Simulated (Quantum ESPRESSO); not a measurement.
# Strain and the band edges of SnI2 (invented, fluorite type)

What does a small strain do to the gap and valleys of SnI2 (invented, fluorite type)? The cell was relaxed beforehand at this level; its volume lies 5.0 % over that of the starting entry.

Program: Quantum ESPRESSO 7.5. Level of theory: DFT PBEsol, scalar-relativistic, plane waves, PseudoDojo norm-conserving pseudopotentials. Results are calculated unless marked as measured.

This is a report of a sequence of runs, with most program output left out.

### Step 1. The starting structure

Symmetry: Fm-3m, No. 225, cubic system. Conventional cell: a = 7.690 Å, b = 7.690 Å, c = 7.690 Å, α = 90.00°, β = 90.00°, γ = 90.00°. Nearest to Sn lie 8 I at 3.33 Å. I has 4 Sn at 3.33 Å nearest. Farther neighbours and most contacts between anions are not listed.

### Step 2. Ground state

The self-consistent density of the unstrained cell, on which its band runs build.

Contents of scf.in:

```
&CONTROL
  calculation = 'scf'
  prefix      = 'x'
  outdir      = './tmp'
  pseudo_dir  = './pseudo'
  tprnfor     = .true.
  tstress     = .true.
/
&SYSTEM
  ibrav       = 0
  nat         = 3
  ntyp        = 2
  ecutwfc     = 72.0
  occupations = 'fixed'
  nbnd        = 16
/
&ELECTRONS
  conv_thr         = 1.0d-12
  mixing_beta      = 0.7
  electron_maxstep = 100
/
ATOMIC_SPECIES
 Sn    118.7100  Sn.upf
 I     126.9045  I.upf
CELL_PARAMETERS angstrom
     0.000000000    3.845065202    3.845065202
     3.845065202    0.000000000    3.845065202
     3.845065202    3.845065202    0.000000000
ATOMIC_POSITIONS crystal
 Sn     0.000000000   0.000000000   0.000000000
 I      0.250000000   0.250000000   0.250000000
 I      0.750000000   0.750000000   0.750000000
K_POINTS automatic
 6 6 6 0 0 0
```

Launch:

```
$ OMP_NUM_THREADS=1 mpirun -n 4 pw.x -nk 4 -in scf.in > scf.out
```

It took 18 s on 4 MPI ranks of Arm Neoverse V1, shared host; peak memory 0.12 GiB; 70 s of CPU time.

This step gave:

```
free energy                  : -2845.6086 eV
energy per atom              : -948.5362 eV
volume per atom              : 37.90 Å³
pressure                     : 0.02600 GPa
gap on the ground-state mesh : 1.348 eV
```

At this level the gap is 1.35 eV on the k-mesh of the self-consistent run, which can miss the band edges.

### Step 3. Curvature at the band edges

The curvature is taken from levels at small steps around each extremum, in 13 directions and at two step lengths.

Contents of bands.in:

```
&CONTROL
  verbosity = 'high'
  calculation = 'bands'
  prefix      = 'x'
  outdir      = './tmp'
  pseudo_dir  = './pseudo'
/
&SYSTEM
  nbnd = 23
  ibrav       = 0
  nat         = 3
  ntyp        = 2
  ecutwfc     = 72.0
  occupations = 'fixed'
/
&ELECTRONS
  diago_full_acc = .true.
  diago_thr_init = 1.0d-9
  conv_thr         = 1.0d-12
  mixing_beta      = 0.7
  electron_maxstep = 100
/
ATOMIC_SPECIES
 Sn    118.7100  Sn.upf
 I     126.9045  I.upf
CELL_PARAMETERS angstrom
     0.000000000    3.845065202    3.845065202
     3.845065202    0.000000000    3.845065202
     3.845065202    3.845065202    0.000000000
ATOMIC_POSITIONS crystal
 Sn     0.000000000   0.000000000   0.000000000
 I      0.250000000   0.250000000   0.250000000
 I      0.750000000   0.750000000   0.750000000
K_POINTS crystal
 159
   0.000000000  0.223004719  0.223004719 1
   0.000000000  0.247483165  0.247483165 1
   0.024478445  0.223004719  0.247483165 1
   0.024478445  0.247483165  0.223004719 1
   0.017308875  0.240313594  0.257622469 1
  -0.017308875  0.240313594  0.223004719 1
   0.017308875  0.257622469  0.240313594 1
  -0.017308875  0.223004719  0.240313594 1
      [... 151 more points cut here ...]
```

Launch:

```
$ OMP_NUM_THREADS=1 mpirun -n 4 pw.x -nk 4 -in bands.in > bands.out
```

Elapsed: 86 s, on 4 MPI ranks; peak memory 0.08 GiB.

This step gave:

| Item | Value |
| --- | --- |
| gap | 1.306 eV |
| least direct gap at the extrema | 1.706 eV |

Principal masses from central differences at 0.008 and 0.03 1/Å; none where several bands meet, where no mass tensor could be fitted or where the gap at the point is too small for a parabola; 0.04 and 0.08 1/Å away from Γ, extrapolated to zero step, since the plane-wave count jumps with k. Band extrema:

```
      band     point  k1     k2     k3  valleys in the zone  degeneracy  E - E_VBM (eV)  direct gap there (eV)  m1 (m_e)  m2 (m_e)  m3 (m_e)  DOS mass of one valley (m_e)  conductivity mass (m_e)  non-parabolicity (1/eV)
conduction  Γ-X 0.45   0  0.223  0.223                    6           1           1.306                  2.243     0.253     0.253     0.758                         0.365                    0.325                        -
   valence         X   0    0.5    0.5                    3           1               0                  1.706     0.269      2.49      2.49                          1.19                    0.665                        -
   valence         L   0      0    0.5                    4           1         -0.2293                  3.161     0.569     0.569      2.37                         0.916                    0.762                        -
```

The refined gap is 1.306 eV, 43 meV under the value on the ground-state mesh, which misses an extremum. Spin–orbit coupling is left out, and with these heavy atoms it can move the edges and change the masses.

### Step 4. Ground state of the strained cell: uniform, +1 %

Uniform scaling of the cell gives the volume potentials and the stiffness against it.

The cell differs from the one that the last finished run ended in (a 5.438 → 5.492 Å, b 5.438 → 5.492 Å, c 5.438 → 5.492 Å).

Changes to scf.in since step 2:

```diff
@@ -17,3 +17,3 @@
 &ELECTRONS
-  conv_thr         = 1.0d-12
+  conv_thr         = 1.0d-10
   mixing_beta      = 0.7
@@ -25,5 +25,5 @@
 CELL_PARAMETERS angstrom
-     0.000000000    3.845065202    3.845065202
-     3.845065202    0.000000000    3.845065202
-     3.845065202    3.845065202    0.000000000
+     0.000000000    3.883515854    3.883515854
+     3.883515854    0.000000000    3.883515854
+     3.883515854    3.883515854    0.000000000
 ATOMIC_POSITIONS crystal
@@ -33,2 +33,2 @@
 K_POINTS automatic
- 6 6 6 0 0 0
+ 4 4 4 0 0 0
```

Launch:

```
$ OMP_NUM_THREADS=1 mpirun -n 4 pw.x -nk 4 -in scf.in > scf.out
```

Elapsed: 7.8 s, on 4 MPI ranks; peak memory 0.22 GiB; 31 s of CPU time.

A gap read on the k-mesh alone can miss the band edges.

### Step 5. Strained cell: uniform, +1 %

The levels at the band extrema in this cell.

Contents of bands.in:

```
&CONTROL
  verbosity = 'high'
  calculation = 'bands'
  prefix      = 'x'
  outdir      = './tmp'
  pseudo_dir  = './pseudo'
/
&SYSTEM
  nbnd = 20
  ibrav       = 0
  nat         = 3
  ntyp        = 2
  ecutwfc     = 72.0
  occupations = 'fixed'
/
&ELECTRONS
  diago_full_acc = .true.
  diago_thr_init = 1.0d-9
  conv_thr         = 1.0d-10
  mixing_beta      = 0.7
  electron_maxstep = 100
/
ATOMIC_SPECIES
 Sn    118.7100  Sn.upf
 I     126.9045  I.upf
CELL_PARAMETERS angstrom
     0.000000000    3.883515854    3.883515854
     3.883515854    0.000000000    3.883515854
     3.883515854    3.883515854    0.000000000
ATOMIC_POSITIONS crystal
 Sn     0.000000000   0.000000000   0.000000000
 I      0.250000000   0.250000000   0.250000000
 I      0.750000000   0.750000000   0.750000000
K_POINTS crystal
 6
   0.000000000  0.223004719  0.223004719 1
   0.223004719  0.000000000  0.223004719 1
   0.223004719  0.223004719  0.000000000 1
   0.000000000  0.500000000  0.500000000 1
   0.500000000  0.000000000  0.500000000 1
   0.500000000  0.500000000  0.000000000 1
```

Launch:

```
$ OMP_NUM_THREADS=1 mpirun -n 4 pw.x -nk 4 -in bands.in > bands.out
```

Wall time 3.9 s (4 MPI ranks); peak memory 0.22 GiB; 15 s of CPU time.

From the highest filled level of the list; bands 1 to 14 are filled. Levels at the listed points:

| k1 | k2 | k3 | band 12 (eV) | band 13 (eV) | band 14 (eV) | band 15 (eV) | band 16 (eV) | band 17 (eV) |
| --- | --- | --- | --- | --- | --- | --- | --- | --- |
| 0 | 0.223 | 0.223 | -1.412 | -0.8884 | -0.8884 | 1.336 | 2.557 | 2.557 |
| 0.223 | 0 | 0.223 | -1.412 | -0.8884 | -0.8884 | 1.336 | 2.557 | 2.557 |
| 0.223 | 0.223 | 0 | -1.412 | -0.8884 | -0.8884 | 1.336 | 2.557 | 2.557 |
| 0 | 0.5 | 0.5 | -0.3673 | -0.3673 | 0 | 1.666 | 3.672 | 3.672 |
| 0.5 | 0 | 0.5 | -0.3673 | -0.3673 | 0 | 1.666 | 3.672 | 3.672 |
| 0.5 | 0.5 | 0 | -0.3673 | -0.3673 | 0 | 1.666 | 3.672 | 3.672 |

### Step 6. Ground state of the strained cell: uniform, -1 %

The same strain reversed: the difference of the two runs gives the linear term.

The cell differs from the one that the last finished run ended in (a 5.492 → 5.383 Å, b 5.492 → 5.383 Å, c 5.492 → 5.383 Å).

Changes to scf.in since step 4:

```diff
@@ -25,5 +25,5 @@
 CELL_PARAMETERS angstrom
-     0.000000000    3.883515854    3.883515854
-     3.883515854    0.000000000    3.883515854
-     3.883515854    3.883515854    0.000000000
+     0.000000000    3.806614550    3.806614550
+     3.806614550    0.000000000    3.806614550
+     3.806614550    3.806614550    0.000000000
 ATOMIC_POSITIONS crystal
```

Launch:

```
$ OMP_NUM_THREADS=1 mpirun -n 4 pw.x -nk 4 -in scf.in > scf.out
```

Run time: 7.6 s. Hardware: 4 MPI ranks; peak memory 0.22 GiB.

The run ends at a pressure of 1.07 GPa.

### Step 7. Strained cell: uniform, -1 %

Changes to bands.in since step 5:

```diff
@@ -26,5 +26,5 @@
 CELL_PARAMETERS angstrom
-     0.000000000    3.883515854    3.883515854
-     3.883515854    0.000000000    3.883515854
-     3.883515854    3.883515854    0.000000000
+     0.000000000    3.806614550    3.806614550
+     3.806614550    0.000000000    3.806614550
+     3.806614550    3.806614550    0.000000000
 ATOMIC_POSITIONS crystal
```

Launch:

```
$ OMP_NUM_THREADS=1 mpirun -n 4 pw.x -nk 4 -in bands.in > bands.out
```

Run time: 3.7 s. Hardware: 4 MPI ranks; peak memory 0.22 GiB; 14 s of CPU time.

From the highest filled level of the list; bands 1 to 14 are filled. Levels at the listed points:

```csv
k1,k2,k3,band 12 (eV),band 13 (eV),band 14 (eV),band 15 (eV),band 16 (eV),band 17 (eV)
0,0.223,0.223,-1.497,-0.9911,-0.9911,1.262,2.576,2.576
0.223,0,0.223,-1.497,-0.9911,-0.9911,1.262,2.576,2.576
0.223,0.223,0,-1.497,-0.9911,-0.9911,1.262,2.576,2.576
0,0.5,0.5,-0.4093,-0.4093,0,1.738,3.825,3.825
0.5,0,0.5,-0.4093,-0.4093,0,1.738,3.825,3.825
0.5,0.5,0,-0.4093,-0.4093,0,1.738,3.825,3.825
```

### Step 8. Ground state of the strained cell: along z, +1 %

A stretch along z lowers the symmetry: it can split degenerate edges and shift valleys on the z axis against those on x and y.

The cell differs from the one that the last finished run ended in (a 5.383 → 5.465 Å, b 5.383 → 5.465 Å, c 5.383 → 5.438 Å, γ 60.0 → 59.7°).

Changes to scf.in since step 6:

```diff
@@ -25,5 +25,5 @@
 CELL_PARAMETERS angstrom
-     0.000000000    3.806614550    3.806614550
-     3.806614550    0.000000000    3.806614550
-     3.806614550    3.806614550    0.000000000
+     0.000000000    3.845065202    3.883515854
+     3.845065202    0.000000000    3.883515854
+     3.845065202    3.845065202    0.000000000
 ATOMIC_POSITIONS crystal
```

Launch:

```
$ OMP_NUM_THREADS=1 mpirun -n 4 pw.x -nk 4 -in scf.in > scf.out
```

Elapsed: 13 s, on 4 MPI ranks; peak memory 0.22 GiB.

The run ends at a pressure of -0.25 GPa.

### Step 9. Strained cell: along z, +1 %

Changes to bands.in since step 7:

```diff
@@ -26,5 +26,5 @@
 CELL_PARAMETERS angstrom
-     0.000000000    3.806614550    3.806614550
-     3.806614550    0.000000000    3.806614550
-     3.806614550    3.806614550    0.000000000
+     0.000000000    3.845065202    3.883515854
+     3.845065202    0.000000000    3.883515854
+     3.845065202    3.845065202    0.000000000
 ATOMIC_POSITIONS crystal
```

Launch:

```
$ OMP_NUM_THREADS=1 mpirun -n 4 pw.x -nk 4 -in bands.in > bands.out
```

Wall time 3.8 s (4 MPI ranks); peak memory 0.22 GiB.

From the highest filled level of the list; bands 1 to 14 are filled. Levels at the listed points:

```
   k1     k2     k3  band 12 (eV)  band 13 (eV)  band 14 (eV)  band 15 (eV)  band 16 (eV)  band 17 (eV)
    0  0.223  0.223        -1.463        -1.014        -0.905          1.28         2.552         2.553
0.223      0  0.223        -1.463        -1.014        -0.905          1.28         2.552         2.553
0.223  0.223      0        -1.473       -0.9191       -0.9191         1.305         2.515         2.515
    0    0.5    0.5       -0.4653       -0.3628             0         1.655         3.674         3.744
  0.5      0    0.5       -0.4653       -0.3628             0         1.655         3.674         3.744
  0.5    0.5      0       -0.3885       -0.3885       -0.0736         1.682         3.676         3.676
```

### Step 10. Ground state of the strained cell: along z, -1 %

The cell differs from the one that the last finished run ended in (a 5.465 → 5.411 Å, b 5.465 → 5.411 Å, α 60.2 → 59.8°, β 60.2 → 59.8°, γ 59.7 → 60.3°).

Changes to scf.in since step 8:

```diff
@@ -25,4 +25,4 @@
 CELL_PARAMETERS angstrom
-     0.000000000    3.845065202    3.883515854
-     3.845065202    0.000000000    3.883515854
+     0.000000000    3.845065202    3.806614550
+     3.845065202    0.000000000    3.806614550
      3.845065202    3.845065202    0.000000000
```

Launch:

```
$ OMP_NUM_THREADS=1 mpirun -n 4 pw.x -nk 4 -in scf.in > scf.out
```

It took 15 s on 4 MPI ranks; peak memory 0.22 GiB.

The run ends at a pressure of 0.38 GPa.

### Step 11. Strained cell: along z, -1 %

Changes to bands.in since step 9:

```diff
@@ -26,4 +26,4 @@
 CELL_PARAMETERS angstrom
-     0.000000000    3.845065202    3.883515854
-     3.845065202    0.000000000    3.883515854
+     0.000000000    3.845065202    3.806614550
+     3.845065202    0.000000000    3.806614550
      3.845065202    3.845065202    0.000000000
```

Launch:

```
$ OMP_NUM_THREADS=1 mpirun -n 4 pw.x -nk 4 -in bands.in > bands.out
```

The job ended after 3.7 s (4 MPI ranks; peak memory 0.22 GiB).

From the highest filled level of the list; bands 1 to 14 are filled. Levels at the listed points:

```
   k1     k2     k3  band 12 (eV)  band 13 (eV)  band 14 (eV)  band 15 (eV)  band 16 (eV)  band 17 (eV)
    0  0.223  0.223        -1.524        -1.051        -0.936         1.245         2.505         2.507
0.223      0  0.223        -1.524        -1.051        -0.936         1.245         2.505         2.507
0.223  0.223      0        -1.516        -1.036        -1.036          1.22         2.546         2.546
    0    0.5    0.5       -0.4917       -0.3838       -0.0773          1.67         3.673         3.747
  0.5      0    0.5       -0.4917       -0.3838       -0.0773          1.67         3.673         3.747
  0.5    0.5      0       -0.4642       -0.4642             0         1.643         3.745         3.745
```

### Step 12. Ground state of the strained cell: shear along [111], +1 %

A shear along [111] gives the trigonal potential and C44. The ions follow it, since the sublattices can shift against each other.

The cell differs from the one that the last finished run ended in (a 5.411 → 5.493 Å, b 5.411 → 5.493 Å, c 5.438 → 5.493 Å, α 59.8 → 58.7°, β 59.8 → 58.7°, γ 60.3 → 58.7°).

Contents of relax.in:

```
&CONTROL
  calculation   = 'relax'
  prefix        = 'x'
  outdir        = './tmp'
  pseudo_dir    = './pseudo'
  tprnfor       = .true.
  tstress       = .true.
  forc_conv_thr = 1.5d-04
  etot_conv_thr = 1.0d-06
  nstep         = 40
/
&SYSTEM
  ibrav       = 0
  nat         = 3
  ntyp        = 2
  ecutwfc     = 72.0
  occupations = 'fixed'
  nbnd        = 16
/
&ELECTRONS
  conv_thr         = 1.0d-10
  mixing_beta      = 0.7
  electron_maxstep = 100
/
&IONS
/
ATOMIC_SPECIES
 Sn    118.7100  Sn.upf
 I     126.9045  I.upf
CELL_PARAMETERS angstrom
     0.076901304    3.883515854    3.883515854
     3.883515854    0.076901304    3.883515854
     3.883515854    3.883515854    0.076901304
ATOMIC_POSITIONS crystal
 Sn     0.000000000   0.000000000   0.000000000
 I      0.250000000   0.250000000   0.250000000
 I      0.750000000   0.750000000   0.750000000
K_POINTS automatic
 4 4 4 0 0 0
```

Launch:

```
$ OMP_NUM_THREADS=1 mpirun -n 4 pw.x -nk 4 -in relax.in > relax.out
```

Wall time 62 s (4 MPI ranks); peak memory 0.22 GiB.

### Step 13. Strained cell: shear along [111], +1 %

Contents of bands.in:

```
&CONTROL
  verbosity = 'high'
  calculation   = 'bands'
  prefix        = 'x'
  outdir        = './tmp'
  pseudo_dir    = './pseudo'
/
&SYSTEM
  nbnd = 20
  ibrav       = 0
  nat         = 3
  ntyp        = 2
  ecutwfc     = 72.0
  occupations = 'fixed'
/
&ELECTRONS
  diago_full_acc = .true.
  diago_thr_init = 1.0d-9
  conv_thr         = 1.0d-10
  mixing_beta      = 0.7
  electron_maxstep = 100
/
ATOMIC_SPECIES
 Sn    118.7100  Sn.upf
 I     126.9045  I.upf
CELL_PARAMETERS angstrom
     0.076901304    3.883515854    3.883515854
     3.883515854    0.076901304    3.883515854
     3.883515854    3.883515854    0.076901304
ATOMIC_POSITIONS crystal
 Sn     0.000000000   0.000000000   0.000000000
 I      0.248535875   0.248535875   0.248535875
 I      0.751464125   0.751464125   0.751464125
K_POINTS crystal
 6
   0.000000000  0.223004719  0.223004719 1
   0.223004719  0.000000000  0.223004719 1
   0.223004719  0.223004719  0.000000000 1
   0.000000000  0.500000000  0.500000000 1
   0.500000000  0.000000000  0.500000000 1
   0.500000000  0.500000000  0.000000000 1
```

Launch:

```
$ OMP_NUM_THREADS=1 mpirun -n 4 pw.x -nk 4 -in bands.in > bands.out
```

Wall time 3.8 s (4 MPI ranks); peak memory 0.22 GiB.

From the highest filled level of the list; bands 1 to 14 are filled. Levels at the listed points:

| k1 | k2 | k3 | band 12 (eV) | band 13 (eV) | band 14 (eV) | band 15 (eV) | band 16 (eV) | band 17 (eV) |
| --- | --- | --- | --- | --- | --- | --- | --- | --- |
| 0 | 0.223 | 0.223 | -1.422 | -0.9639 | -0.894 | 1.311 | 2.554 | 2.608 |
| 0.223 | 0 | 0.223 | -1.422 | -0.9639 | -0.894 | 1.311 | 2.554 | 2.608 |
| 0.223 | 0.223 | 0 | -1.422 | -0.9639 | -0.894 | 1.311 | 2.554 | 2.608 |
| 0 | 0.5 | 0.5 | -0.4125 | -0.349 | 0 | 1.711 | 3.737 | 3.784 |
| 0.5 | 0 | 0.5 | -0.4125 | -0.349 | 0 | 1.711 | 3.737 | 3.784 |
| 0.5 | 0.5 | 0 | -0.4125 | -0.349 | 0 | 1.711 | 3.737 | 3.784 |

[end of part 1 of 2]

[Launcher and loader lines and one remark on files are left out of these logs.]

[Logs are printed without paths, hosts, clocks, repeated set-up lines and the standing remarks that a program may print on its own settings, such as how far it seeks lower states.]

[Hosts, paths, dates, database ids (printed as entryN), source tags and the programs' standing remarks are cut or masked in the printed files.]
